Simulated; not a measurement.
**Honeycomb AlN monolayer in a perpendicular field**

Wanted: the out-of-plane response of the honeycomb AlN monolayer. A positive field points along +c.

Calculated with an electronic-structure code; plane-wave DFT, PBE-D3(BJ), built-in PAW (set soft_1); PAW set soft_1.

## 1. The starting structure

The cell holds 2 atoms: 1 N and 1 Al. Its edges and angles: a = 3.130 Å, b = 3.130 Å, c = 31.000 Å, α = 90.0°, β = 90.0°, γ = 120.0°. Vacuum lies along c.

## 2. Relaxing the slab

The starting cell is a guess, so the in-plane lattice and the atoms are relaxed first, with the slab cut off from its images along the normal.

Input file input.yaml:

```yaml
crystal:
  lattice:
    - [3.13, 0.0, 0.0]
    - [-1.565, 2.7106595138, 0.0]
    - [0.0, 0.0, 31.0]
  atoms:
    - { symbol: "N", position: [0.6666666667, 0.3333333333, 0.5] }
    - { symbol: Al, position: [0.3333333333, 0.6666666667, 0.5] }
  periodic: [true, true, false]
kpoints:
  mp_grid: { grid: [12, 12, 1] }
hamiltonian:
  xc: pbe
  dispersion: d3bj
  pseudopotentials: { kind: paw, paw: { folder: soft_1 } }
scf:
  occupations: { method: fermi_dirac, width: 0.05 }
  convergence: { dr2_threshold: 1.0e-09 }
relax:
  f_tol: 0.004
  max_steps: 90
  cell: {}
output:
  write_potential: true
  write_density: true
  volumetric_format: npy
```

Run with:

```bash
dft run input.yaml --threads 2 --pin off --max-ram 3072MiB --backend cpu --events-out ev --progress --plain --runs-dir out
```

Numbers of over 12 decimals in the logs are rounded to 6 here.

Log:

```text
Warning: relax.cell: scf.convergence.dr2_threshold = 1e-9 eV is looser than the 2e-10 eV advised for a relaxation that steers and ends on the stress (1e-10 eV for each atom of the cell: 2). What an SCF threshold leaves in a stress goes as its square root, and in the free energy as the threshold itself, and one threshold admits the most on a small cell: [figures from the program's tests cut] Set scf.convergence.dr2_threshold to 2e-10 eV or tighter. The threshold is an SCF's pass mark: one that does not reach it within its budget of iterations ends unconverged, or closes short of it on a stop that the run arms, and scf.convergence.dr2_threshold's page says what that costs each kind of run
Engine: dft, aarch64-unknown-linux-gnu
Pseudopotentials: kind: paw
Pseudopotential: N, paw, valence charge 5, recommended cutoff 420 eV (normal), soft_1/N.paw
Pseudopotential: Al, paw, valence charge 3, recommended cutoff 420 eV (normal), soft_1/Al.paw
Functional definition: PBE
  parameter kappa = 0.804
  parameter beta = 0.066725
  exchange = pbe_x(kappa = kappa, mu = beta*pi^2/3)
  correlation = pbe_c(beta = beta)
Crystal: 2 atoms, lattice volume = 263.015 Å³
Basis set: ecut = 420 eV, 5119 PW (Γ), exchange–correlation on 48×48×432 points (8 copies of the dense FFT grid, shifted against one another)
Bands: 8, of which v1, the nominal top of the filled ones, is band 4 counted from 1 (3 counted from 0)
Symmetry: 12 space group operations
Space group: P-6m2 (ITA 187), of the structure as read, at distance tolerance 6.4e-5 Å
k-points: 19 of 144 (time reversal used)
Non-local potential: N, projectors of the file, l = 0: 2, l = 1: 2, l = 2: 1
Non-local potential: Al, projectors of the file, l = 0: 2, l = 1: 2, l = 2: 1
PAW form: soft (Blöchl's): semilocal exchange-correlation on the pseudo side does not see the compensation charge
PAW one-centre angular grid: N, 110 points (default); XC on 64 Gauss nodes
PAW one-centre angular grid: Al, 110 points (default); XC on 64 Gauss nodes
Initial density: superposition of atomic densities (neutral atoms: chi_scale 0, normalization atom)
Initial wavefunctions: pseudopotential atomic-orbital guess
Functional: x = pbe(κ = 0.804, μ = 0.219515), c = pbe(β = 0.066725)
SCF iter   1: F=—  HF=-927.287830 eV  |F-HF|=—  |Δ(HF+E_count)|=         —  Δρ=5.91e-2  dr2=1.28e1  ethr=3.10e-3  ⟨swp⟩=10.5  Hψ=1952  notcnv=0
preconditioner: auto → none  [insulator: Δε(μ)=6.036 eV  Ē_g=15.188 eV  σ=0.050 eV  W_gap=1.00  n_scr=14 (ndim 8)  ℏωp=6.5 eV  f_vac=0.800  D(μ)=0.00/eV (n_scr^D=0)  ε∞_Penn≈1.2]
SCF iter   2: F=—  HF=-924.403180 eV  |F-HF|=—  |Δ(HF+E_count)|=    2.88e0  Δρ=4.17e-2  dr2=3.56e0  ethr=3.10e-3  ⟨swp⟩=5.4  Hψ=728  notcnv=0
SCF iter   3: F=—  HF=-923.464516 eV  |F-HF|=—  |Δ(HF+E_count)|=   9.39e-1  Δρ=9.14e-3  dr2=1.64e-1  ethr=3.10e-3  ⟨swp⟩=3.9  Hψ=523  notcnv=0
SCF iter   4: F=—  HF=-923.434995 eV  |F-HF|=—  |Δ(HF+E_count)|=   2.95e-2  Δρ=2.73e-3  dr2=3.44e-2  ethr=2.06e-3  ⟨swp⟩=4.9  Hψ=493  notcnv=0
SCF iter   5: F=—  HF=-923.425435 eV  |F-HF|=—  |Δ(HF+E_count)|=   9.56e-3  Δρ=1.08e-3  dr2=5.42e-3  ethr=4.30e-4  ⟨swp⟩=3.7  Hψ=358  notcnv=0
SCF iter   6: F=—  HF=-923.423852 eV  |F-HF|=—  |Δ(HF+E_count)|=   1.58e-3  Δρ=1.27e-4  dr2=2.85e-5  ethr=6.78e-5  ⟨swp⟩=3.2  Hψ=331  notcnv=0
SCF iter   7: F=—  HF=-923.423823 eV  |F-HF|=—  |Δ(HF+E_count)|=   2.91e-5  Δρ=5.24e-5  dr2=9.57e-6  ethr=3.57e-7  ⟨swp⟩=3.1  Hψ=302  notcnv=0
SCF iter   8: F=—  HF=-923.423819 eV  |F-HF|=—  |Δ(HF+E_count)|=   3.82e-6  Δρ=2.42e-6  dr2=9.93e-9  ethr=1.20e-7  ⟨swp⟩=2.1  Hψ=187  notcnv=0
SCF iter   9: F=—  HF=-923.423821 eV  |F-HF|=—  |Δ(HF+E_count)|=   1.49e-6  Δρ=1.14e-6  dr2=1.41e-9  ethr=1.25e-11  ⟨swp⟩=11.5  Hψ=1007  notcnv=0
SCF iter  10: F=-923.423821 eV  HF=-923.423821 eV  |F-HF|=1.51e-11  |Δ(HF+E_count)|=  5.73e-10  Δρ=1.84e-7  dr2=5.58e-11  ethr=1.25e-11  ⟨swp⟩=8.3  Hψ=739  notcnv=0
SCF 1 converged in 10 iterations: F = -923.423821 eV  dr2 = 5.58e-11
  greatest PAW one-centre occupation: 0.791 electrons in one spin orbital (limit 2), on the N atom at site 0 (counted from 0), in its partial waves of l = 0
relax step   1: F+E_penalty+E_count = -923.42382061 eV  Δ(F+E_penalty+E_count) = +0.000e0 eV  max|allowed force component| = 1.388e-16 eV/Å  Δτ_max = 0.0000 Å  P = -0.590 N/m  Ω = 263.015 Å³  fix = [c, alpha, beta]  reactions: c -0.000 N/m  (10 SCF iters, accepted)
Crystal: 2 atoms, lattice volume = 262.363 Å³
Basis set: ecut = 420 eV, 5095 PW (Γ), exchange–correlation on 48×48×432 points (8 copies of the dense FFT grid, shifted against one another)
Initial density: handed on by an earlier stage of this run
Initial wavefunctions: those handed on with the density
iter 1 solved again at ethr=3.56e-6 eV; its pass at ethr=3.10e-3 eV (dr2=2.85e-4 eV) is discarded
SCF iter   1: F=—  HF=-923.424611 eV  |F-HF|=—  |Δ(HF+E_count)|=         —  Δρ=2.77e-4  dr2=2.77e-4  ethr=3.56e-6  ⟨swp⟩=1.5  Hψ=1133  notcnv=0
preconditioner: auto → none  [insulator: Δε(μ)=2.920 eV  Ē_g=11.439 eV  σ=0.050 eV  W_gap=1.00  n_scr=14 (ndim 8)  ℏωp=6.5 eV  f_vac=0.835  D(μ)=0.00/eV (n_scr^D=0)  ε∞_Penn≈1.3]
SCF iter   2: F=—  HF=-923.424557 eV  |F-HF|=—  |Δ(HF+E_count)|=   5.39e-5  Δρ=2.03e-4  dr2=9.40e-5  ethr=3.47e-6  ⟨swp⟩=2.0  Hψ=249  notcnv=0
SCF iter   3: F=—  HF=-923.424512 eV  |F-HF|=—  |Δ(HF+E_count)|=   4.52e-5  Δρ=3.39e-5  dr2=2.24e-6  ethr=1.18e-6  ⟨swp⟩=3.1  Hψ=268  notcnv=0
SCF iter   4: F=—  HF=-923.424513 eV  |F-HF|=—  |Δ(HF+E_count)|=   1.12e-6  Δρ=6.18e-6  dr2=6.99e-8  ethr=2.80e-8  ⟨swp⟩=2.6  Hψ=250  notcnv=0
SCF iter   5: F=—  HF=-923.424511 eV  |F-HF|=—  |Δ(HF+E_count)|=   2.14e-6  Δρ=1.37e-6  dr2=5.87e-9  ethr=8.74e-10  ⟨swp⟩=2.8  Hψ=263  notcnv=0
SCF iter   6: F=-923.424511 eV  HF=-923.424511 eV  |F-HF|=1.49e-10  |Δ(HF+E_count)|=   1.20e-9  Δρ=2.90e-7  dr2=2.31e-10  ethr=1.25e-11  ⟨swp⟩=9.5  Hψ=827  notcnv=0
SCF 2 converged in 6 iterations: F = -923.424511 eV  dr2 = 2.31e-10
relax step   2: F+E_penalty+E_count = -923.42451088 eV  Δ(F+E_penalty+E_count) = -6.903e-4 eV  max|allowed force component| = 1.110e-16 eV/Å  Δτ_max = 0.0000 Å  P = -0.332 N/m  Ω = 262.363 Å³  energy of the carried Pulay correction = +8.489e-5 eV  fix = [c, alpha, beta]  reactions: c -0.000 N/m  (6 SCF iters, accepted)
Crystal: 2 atoms, lattice volume = 261.525 Å³
Basis set: ecut = 420 eV, 5071 PW (Γ), exchange–correlation on 48×48×432 points (8 copies of the dense FFT grid, shifted against one another)
iter 1 solved again at ethr=5.92e-6 eV; its pass at ethr=3.10e-3 eV (dr2=4.73e-4 eV) is discarded
SCF iter   1: F=—  HF=-923.425052 eV  |F-HF|=—  |Δ(HF+E_count)|=         —  Δρ=3.59e-4  dr2=4.63e-4  ethr=5.92e-6  ⟨swp⟩=1.6  Hψ=1138  notcnv=0
preconditioner: auto → none  [insulator: Δε(μ)=2.938 eV  Ē_g=11.461 eV  σ=0.050 eV  W_gap=1.00  n_scr=14 (ndim 8)  ℏωp=6.5 eV  f_vac=0.835  D(μ)=0.00/eV (n_scr^D=0)  ε∞_Penn≈1.3]
SCF iter   2: F=—  HF=-923.424961 eV  |F-HF|=—  |Δ(HF+E_count)|=   9.15e-5  Δρ=2.61e-4  dr2=1.55e-4  ethr=5.79e-6  ⟨swp⟩=2.0  Hψ=243  notcnv=0
SCF iter   3: F=—  HF=-923.424919 eV  |F-HF|=—  |Δ(HF+E_count)|=   4.14e-5  Δρ=4.42e-5  dr2=3.74e-6  ethr=1.94e-6  ⟨swp⟩=3.1  Hψ=275  notcnv=0
SCF iter   4: F=—  HF=-923.424898 eV  |F-HF|=—  |Δ(HF+E_count)|=   2.14e-5  Δρ=7.10e-6  dr2=9.96e-8  ethr=4.68e-8  ⟨swp⟩=2.4  Hψ=243  notcnv=0
SCF iter   5: F=—  HF=-923.424898 eV  |F-HF|=—  |Δ(HF+E_count)|=   1.63e-7  Δρ=1.87e-6  dr2=1.09e-8  ethr=1.24e-9  ⟨swp⟩=2.9  Hψ=269  notcnv=0
SCF iter   6: F=-923.424898 eV  HF=-923.424898 eV  |F-HF|=4.60e-10  |Δ(HF+E_count)|=   2.30e-9  Δρ=4.70e-7  dr2=6.30e-10  ethr=1.25e-11  ⟨swp⟩=8.5  Hψ=985  notcnv=0
SCF 3 converged in 6 iterations: F = -923.424898 eV  dr2 = 6.30e-10
  greatest PAW one-centre occupation: 0.792 electrons in one spin orbital (limit 2), on the N atom at site 0 (counted from 0), in its partial waves of l = 0
relax step   3: F+E_penalty+E_count = -923.42489808 eV  Δ(F+E_penalty+E_count) = -3.872e-4 eV  max|allowed force component| = 2.128e-16 eV/Å  Δτ_max = 0.0000 Å  P = +0.004 N/m  Ω = 261.525 Å³  energy of the carried Pulay correction = +1.943e-4 eV  fix = [c, alpha, beta]  reactions: c +0.000 N/m  (6 SCF iters, accepted)
Initial wavefunctions: pseudopotential atomic-orbital guess (no wavefunctions were taken with the density)
iter 1 solved again at ethr=2.55e-7 eV; its pass at ethr=3.10e-3 eV (dr2=2.04e-5 eV) is discarded
SCF iter   1: F=—  HF=-923.424721 eV  |F-HF|=—  |Δ(HF+E_count)|=         —  Δρ=6.97e-6  dr2=1.72e-8  ethr=2.55e-7  ⟨swp⟩=5.1  Hψ=2323  notcnv=0
eigensolver tolerance schedule: the retry pair's looser diagonalisation over-reported the residual by 1184.56 of it (diagonalisation noise at 0.11 of the residual, at the tolerance the schedule requests for it); recorded, not acted on — ethr = c·dr2/N_el stays at c = 1.0e-1
preconditioner: auto → none  [insulator: Δε(μ)=2.920 eV  Ē_g=11.438 eV  σ=0.050 eV  W_gap=1.00  n_scr=14 (ndim 8)  ℏωp=6.5 eV  f_vac=0.835  D(μ)=0.00/eV (n_scr^D=0)  ε∞_Penn≈1.3]
SCF iter   2: F=—  HF=-923.424702 eV  |F-HF|=—  |Δ(HF+E_count)|=   1.84e-5  Δρ=3.74e-6  dr2=8.26e-9  ethr=2.15e-10  ⟨swp⟩=3.5  Hψ=316  notcnv=0
SCF iter   3: F=—  HF=-923.424702 eV  |F-HF|=—  |Δ(HF+E_count)|=   1.50e-8  Δρ=1.78e-6  dr2=2.24e-9  ethr=1.03e-10  ⟨swp⟩=2.2  Hψ=220  notcnv=0
SCF iter   4: F=-923.424702 eV  HF=-923.424702 eV  |F-HF|=6.17e-11  |Δ(HF+E_count)|=   3.59e-9  Δρ=1.70e-7  dr2=1.42e-11  ethr=1.25e-11  ⟨swp⟩=14.2  Hψ=1249  notcnv=0
SCF 4 converged in 4 iterations: F = -923.424702 eV  dr2 = 1.42e-11
relax step   4: F+E_penalty+E_count = -923.42470212 eV  Δ(F+E_penalty+E_count) = +1.960e-4 eV  max|allowed force component| = 1.943e-16 eV/Å  Δτ_max = 0.0000 Å  P = -0.002 N/m  Ω = 261.525 Å³  fix = [c, alpha, beta]  reactions: c -0.000 N/m  stress off target by 1.68e-3 N/m on what of the cell is left free  SCF on the basis re-selected at this cell (its energy is not comparable with the rows above)  (4 SCF iters)
basis re-selected at this cell: Δ(F+E_penalty+E_count) = +1.960e-4 eV, ΔP = -0.006 N/m vs the last step (what re-selecting the basis moved, of the pressure what is left beyond the Pulay correction that the steps carried, after the strain that the cell walked since its last selection, with what the two solves' SCF thresholds leave and, on support functions, any second-order correction that the steps lacked; it is no m [...]
SCF converged after 4 iterations
Free energy (F): -923.424702 eV
Harris-Foulkes:  -923.424702 eV  (|F-HF|=6.17e-11)
Internal energy: -923.424702 eV  (E = F + TS)
E sigma→0 (E₀):  -923.424702 eV
Fermi energy:    -3.824564 eV
--- Per-component energies (eV) ---
  E_band       = -80.309333
  E_kinetic    = 153.184658
  E_local      = -5147.694101  (includes V_loc(G=0)·N_el)
  E_nonlocal   = 45.163101
  E_hartree    = 2498.874509
  E_xc         = -97.345805
  E_vxc        = -104.568316  (∫ρ·V_xc dr)
  E_paw        = -597.923171  (= ΣΔE_a)
  E_vpaw       = -24.144538  (= ΣTr[D̂ρ^β])
  E_aug_tail   = 0.000875  (compensation charges beyond the density's cutoff)
  E_ewald      = 2222.500131
  E_disp       = -0.184899  (pairwise vdW)
  E_smearing   = -0.000000  (= −TS)
  E_closure    = -0.000000  (closes the sum)
  Σ components = -923.424702   (vs F -923.424702, Δ=0.00e0)
--- Forces (eV/Å), atoms counted from 1 ---
  atom   1  N      0.00000000     0.00000000     0.00000000
  atom   2  Al     0.00000000    -0.00000000    -0.00000000
  max |Σ_I F_I| component: 1.30e-16 eV/Å
--- 2D stress c σ (N/m, compression-positive) ---
       -0.001680       0.000000       0.000000
        0.000000      -0.001680       0.000000
        0.000000       0.000000       0.000000
  P = ½ c Tr σ = -0.0017 N/m
--- Band table (eV; the first three rows and the last of 19) ---
  k-point 0: bands = ["-19.0026", "-7.5800", "-6.0271", "-6.0271", "-2.3993", "-0.4522 (-0.4526°)", "0.0767", "0.3080"]
  k-point 1: bands = ["-18.9279", "-7.4848", "-6.4098", "-6.0828", "-2.1398", "-0.3379 (-0.3382°)", "0.2316", "0.4433"]
  k-point 2: bands = ["-18.7143", "-7.2912", "-7.2077", "-6.2293", "-1.5438", "-0.0209 (-0.0210°)", "0.6791", "0.8447"]
  k-point 18: bands = ["-17.4228", "-9.1417", "-8.9229", "-5.3196", "0.7362", "2.7990", "2.9911", "3.8509"]
  ° read free of the cell's end (the report's vacuum.weakly_bound_levels)
--- Relaxed structure (3 steps of the walk, 3 accepted, 1 SCFs on fresh bases) ---
  F+E_penalty+E_count = -923.42470212 eV   max|allowed force component| = 1.943e-16 eV/Å   (the final SCF, on the basis selected at the relaxed cell)
  cell:  # Å, volume = 261.5252 Å³
    - [3.121121, 0.0, 0.0]
    - [-1.560561, 2.702970, 0.0]
    - [0.0, 0.0, 31.0]
  atoms:
    - { symbol: N, position: [0.666667, 0.333333, 0.500000] }
    - { symbol: Al, position: [0.333333, 0.666667, 0.500000] }
```

It took 15 s on 2 threads of Arm Neoverse N1, shared host; peak memory 0.43 GiB; 29 s of CPU time.

Step by step:

```
step  energy less that of the first step (eV)  largest force component (eV/Å)  volume (Å³)
   1                                   0.0000                          0.0000       263.02
   2                                  -0.0007                          0.0000       262.36
   3                                  -0.0011                          0.0000       261.53
  4*                                  -0.0009                          0.0000       261.53
```

Relaxation steps marked * repeat the geometry before them on a plane-wave basis chosen anew for their cell, so energy and pressure can jump there.

The run keeps the 12 symmetry operations that it works with, so distortions that break them were not tested.

```
cell as run  before  after  change
      a (Å)   3.130  3.121  -0.3 %
      b (Å)   3.130  3.121  -0.3 %
```

Final coordinates:

```
N Al
1.0
     3.12112    0.00000    0.00000
    -1.56056    2.70297    0.00000
     0.00000    0.00000   31.00000
N Al
1 1
Direct
  0.66667 0.33333 0.50000
  0.33333 0.66667 0.50000
```

Numbers from this step:

| Item | Value |
| --- | --- |
| gap on the k-mesh | 2.920 eV |

The lattice constant a goes from 3.130 to 3.121 Å.

[end of part 1 of 3]

[Logs are printed without paths, hosts, clocks, repeated set-up lines and the standing remarks that a program may print on its own settings, such as how far it seeks lower states.]

[Hosts, paths, dates, database ids (printed as entryN), source tags and the programs' standing remarks are cut or masked in the printed files.]

[Maps of the electrostatic potential energy from the program leave out the sawtooth potential of an applied field or a dipole correction, so their vacuum need not be flat; planar profiles and work functions include it.]
